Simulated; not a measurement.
# Simulated STM of Cu(531), part 3 of 3

Aim: Tersoff-Hamann images and vacuum spectra of Cu(531).

Plane-wave DFT, PBE-D3(BJ), built-in PAW (the session's first sound run).

So far, work function, upper face (eV): step 2 (relaxing the slab) 4.19; step 3 (band densities for the images) 4.18.

## Step 4: The same run with other settings

Level of this step: plane-wave DFT, PBE-D3(BJ), built-in PAW; Tersoff-Hamann images.

A run with a changed input: it repeats the earlier run that gave the images with kpoints.mp_grid.grid from [14, 14, 1] to [4, 4, 1]; its output block differs too.

input.yaml

```yaml
crystal:
  lattice:
    - [4.42132899, 0.0, 0.0]
    - [-0.73688816, 4.35948917, 0.0]
    - [0.0, 0.0, 23.1020137191]
  atoms:
    - { symbol: Cu, position: [0.77142857, 0.62857143, 0.3679332938] }
    - { symbol: Cu, position: [0.02857143, 0.17142857, 0.394346635] }
    - { symbol: Cu, position: [0.28571429, 0.71428571, 0.4207599763] }
    - { symbol: Cu, position: [0.540218348, 0.2541797715, 0.4427320327] }
    - { symbol: Cu, position: [0.7980043556, 0.798749964, 0.4702521161] }
    - { symbol: Cu, position: [0.0560323535, 0.3393779987, 0.4972435103] }
    - { symbol: Cu, position: [0.3163069256, 0.8847879272, 0.5226222077] }
    - { symbol: Cu, position: [0.5763491783, 0.4343050694, 0.5499973998] }
    - { symbol: Cu, position: [0.825581601, 0.9703653663, 0.576071802] }
    - { symbol: Cu, position: [0.0844759737, 0.5152029257, 0.5994703644] }
    - { symbol: Cu, position: [0.3376237446, 0.0585144033, 0.6213701862] }
kpoints:
  mp_grid: { grid: [4, 4, 1] }
hamiltonian:
  xc: pbe
  dispersion: d3bj
scf:
  occupations: { method: fermi_dirac, width: 0.05 }
  convergence: { dr2_threshold: 1.0e-09 }
  n_extra_bands: 23
efield:
  axis: 3
  dipole_correction: true
  ramp_position: 0.97
  ramp_width: 0.06
output:
  band_densities: [{ e_range: [-1.0, 0] }, { e_range: [0, 1.0] }]
  write_potential: true
  write_density: true
  volumetric_format: npy
```

The run is started by

```bash
> dft run input.yaml --threads 4 --pin off --max-ram 6144MiB --backend cpu --events-out ev --progress --plain --runs-dir out
```

Numbers of over 12 decimals in the logs are rounded to 6 here.

What it wrote:

```text
[...]
Crystal: 11 atoms, lattice volume = 445.285 Å³
Basis set: ecut = 420 eV, 8763 PW (Γ)
Bands: 128, of which v1, the nominal top of the filled ones, is band 105 counted from 1 (104 counted from 0)
Symmetry: 1 space group operations
[...]
k-points: 10 of 16 (time reversal used)
[...]
SCF iter   1: F=—  HF=-72877.237813 eV  |F-HF|=—  |Δ(HF+E_count)|=         —  Δρ=2.40e-3  dr2=6.69e-2  ethr=1.77e-3  p=-0.010 e·Å  D=-3.92e-3 V/Å  ΔV_dip=0.09 eV  dr2_dipole=3.51e-3  V_vac-E_F(+/−)=4.23/4.14 eV  ⟨swp⟩=7.8  Hψ=5451  notcnv=0  defer=89
[...]
SCF iter  14: F=-72877.250022 eV  HF=-72877.250022 eV  |F-HF|=1.35e-9  |Δ(HF+E_count)|=   2.53e-9  Δρ=2.56e-7  dr2=2.03e-10  ethr=1.00e-12  p=-0.006 e·Å  D=-2.51e-3 V/Å  ΔV_dip=0.06 eV  dr2_dipole=3.25e-12  V_vac-E_F(+/−)=4.26/4.20 eV  ⟨swp⟩=14.9  Hψ=5415  notcnv=0
SCF 1 converged in 14 iterations: F = -72877.250022 eV  dr2 = 2.03e-10
[...]
SCF converged after 14 iterations
Free energy (F): -72877.250022 eV
[...]
Internal energy: -72877.216662 eV  (E = F + TS)
E sigma→0 (E₀):  -72877.233342 eV
Entropy (-TS):   -0.033360 eV (-3.033 meV/atom)
Fermi energy:    1.932831 eV
Dipole field:    D = -0.002510 V/Å  (p = -0.006176 e·Å, saw-weighted, corrected)
Work function:   Φ+ = 4.2570 eV   Φ− = 4.1990 eV
[...]
--- Band table (eV; the first three rows and the last of 10) ---
  k-point 0: bands = [... 101 lower, 0.5359, 1.9375, 2.0650, 3.2835, 3.4447, 3.4571, 4.3898, 4.7708, ... 19 higher]
  k-point 1: bands = [... 101 lower, 0.5953, 0.7539, 1.6338, 2.4716, 2.7720, 3.8810, 3.9450, 4.5718, ... 19 higher]
  k-point 2: bands = [... 101 lower, 0.5455, 0.5558, 1.7061, 1.8181, 2.1146, 3.9139, 4.0508, 4.3686, ... 19 higher]
  k-point 9: bands = [... 101 lower, 0.7218, 0.9008, 0.9336, 0.9680, 1.2016, 1.9882, 2.5915, 2.8906, ... 19 higher]
--- Band densities, each state counted as filled ---
  window                                       electrons  max residual (eV)  cut levels
  e_range: [-1, 0]                              3.000000             1.0e-6           0
  e_range: [0, 1]                               4.500000             4.2e-4           0
```

Wall time 25 s (4 threads of Arm Neoverse V2, shared host); peak memory 1.5 GiB.

```tsv
quantity	this run	earlier run	difference
work function, upper face (eV)	4.257	4.179	0.078
work function, lower face (eV)	4.199	4.114	0.085
dipole along the normal (e·Å)	-0.006176	-0.006916	7.4e-4
decay constant at -1 V (Å⁻¹)	1.259	1.228	0.031
corrugation at -1 V, setpoint from 3.5 Å (Å)	0.3418	0.2736	0.068
decay constant at +1 V (Å⁻¹)	1.016	1.017	-8.8e-4
corrugation at +1 V, setpoint from 3.5 Å (Å)	0.3335	0.4199	-0.086
```

What moves beyond 0.01 in its unit (for the dipole 0.5 % and 5e-5 e·Å, for corrugations under 0.1 Å a tenth of their size): dipole along the normal (+0.00074 e·Å), corrugation at +1 V, setpoint from 3.5 Å (-0.0863 Å), work function, lower face (+0.0848 eV), work function, upper face (+0.0779 eV) and corrugation at -1 V, setpoint from 3.5 Å (+0.0682 Å), among others.

The change shows in the results, which are not taken further.

## Step 5: A changed input

An input spoilt on purpose, to show how the run answers: it repeats the earlier run that gave the images with efield.axis from 3 to 2, and scf.max_iter set to 60; its output block differs too.

Edit input.yaml of step 4 so:

```diff
@@ -18,3 +18,3 @@
 kpoints:
-  mp_grid: { grid: [4, 4, 1] }
+  mp_grid: { grid: [14, 14, 1] }
 hamiltonian:
@@ -26,4 +26,5 @@
   n_extra_bands: 23
+  max_iter: 60
 efield:
-  axis: 3
+  axis: 2
   dipole_correction: true
```

What it wrote:

```text
scf.n_extra_bands = 23 over 105 filled bands (N_el = 209.0): the run solves 128 bands
Engine: dft, aarch64-unknown-linux-gnu
Pseudopotentials: kind: paw
Pseudopotential: Cu, paw, valence charge 19, recommended cutoff 420 eV (normal), Cu.paw
Functional definition: PBE
  parameter kappa = 0.804
  parameter beta = 0.066725
  exchange = pbe_x(kappa = kappa, mu = beta*pi^2/3)
  correlation = pbe_c(beta = beta)
Crystal: 11 atoms, lattice volume = 445.285 Å³
Basis set: ecut = 420 eV, 8763 PW (Γ)
Bands: 128, of which v1, the nominal top of the filled ones, is band 105 counted from 1 (104 counted from 0)
Symmetry: 1 space group operations
Space group: P1 (ITA 1), of the structure as read, at distance tolerance 7.6e-5 Å
k-points: 100 of 196 (time reversal used)
Non-local potential: Cu, projectors of the file, l = 0: 3, l = 1: 2, l = 2: 3, l = 3: 1
PAW form: soft (Blöchl's): semilocal exchange-correlation on the pseudo side does not see the compensation charge
PAW one-centre angular grid: Cu, 590 points (default); XC on 64 Gauss nodes
Initial density: superposition of atomic densities (neutral atoms: chi_scale 0, normalization atom), corrected by the library's trained network
Initial wavefunctions: pseudopotential atomic-orbital guess
Functional: x = pbe(κ = 0.804, μ = 0.219515), c = pbe(β = 0.066725)
Error: efield: ion 8 (Cu) at fractional coordinate 0.9704 along the field axis lies inside the sawtooth ramp with 2 of the planes that the density is read on at each end, [0.9033, 0.0967] — the ramp must sit in vacuum (an ion there feels the fictitious reversed slope); set or move the ramp (efield.ramp_position / ramp_width) or move the geometry
```

Wall time 0.54 s (4 threads); peak memory 2 GiB.

The program refused the input before any cycle.

The program's message: “Error: efield: ion 8 (Cu) at fractional coordinate 0.9704 along the field axis lies inside the sawtooth ramp with 2 of the planes that the density is read on at each end, [0.9033, 0.0967] — the ramp m …”

The fault put into the input: the field along an axis without vacuum.

## Step 6: Results

```
work function                                                         : 4.18 eV
filled states, sample bias -0.3 V, setpoint the mean density at 3.5 Å : corrugation 0.30 Å, highest over Cu
filled states, sample bias -1 V, setpoint the mean density at 3.5 Å   : corrugation 0.27 Å, highest over Cu
filled states, sample bias -2 V, setpoint the mean density at 3.5 Å   : corrugation 0.35 Å, highest over Cu
empty states, sample bias +0.3 V, setpoint the mean density at 3.5 Å  : corrugation 0.31 Å, highest over Cu
empty states, sample bias +1 V, setpoint the mean density at 3.5 Å    : corrugation 0.42 Å, highest over Cu
empty states, sample bias +2 V, setpoint the mean density at 3.5 Å    : corrugation 0.47 Å, highest over Cu
```

**Reading.** The bright spots lie over Cu in the filled states and over Cu in the empty states, with corrugations from 0.27 to 0.47 Å. Between 3 and 5 Å the density falls as exp(−2κz) with κ from 1.02 to 1.25 Å⁻¹, so the current drops by a factor of 7.6 to 12 per ångström. On this stepped face the corrugation is mostly the profile of the step. The Tersoff-Hamann model takes an s-wave tip and leaves out forces between tip and sample. The in-plane cell was held at the value typed in, not relaxed.

[Logs are printed without paths, hosts, clocks, repeated set-up lines and the standing remarks that a program may print on its own settings, such as how far it seeks lower states.]

[Hosts, paths, dates, database ids (printed as entryN), source tags and the programs' standing remarks are cut or masked in the printed files.]
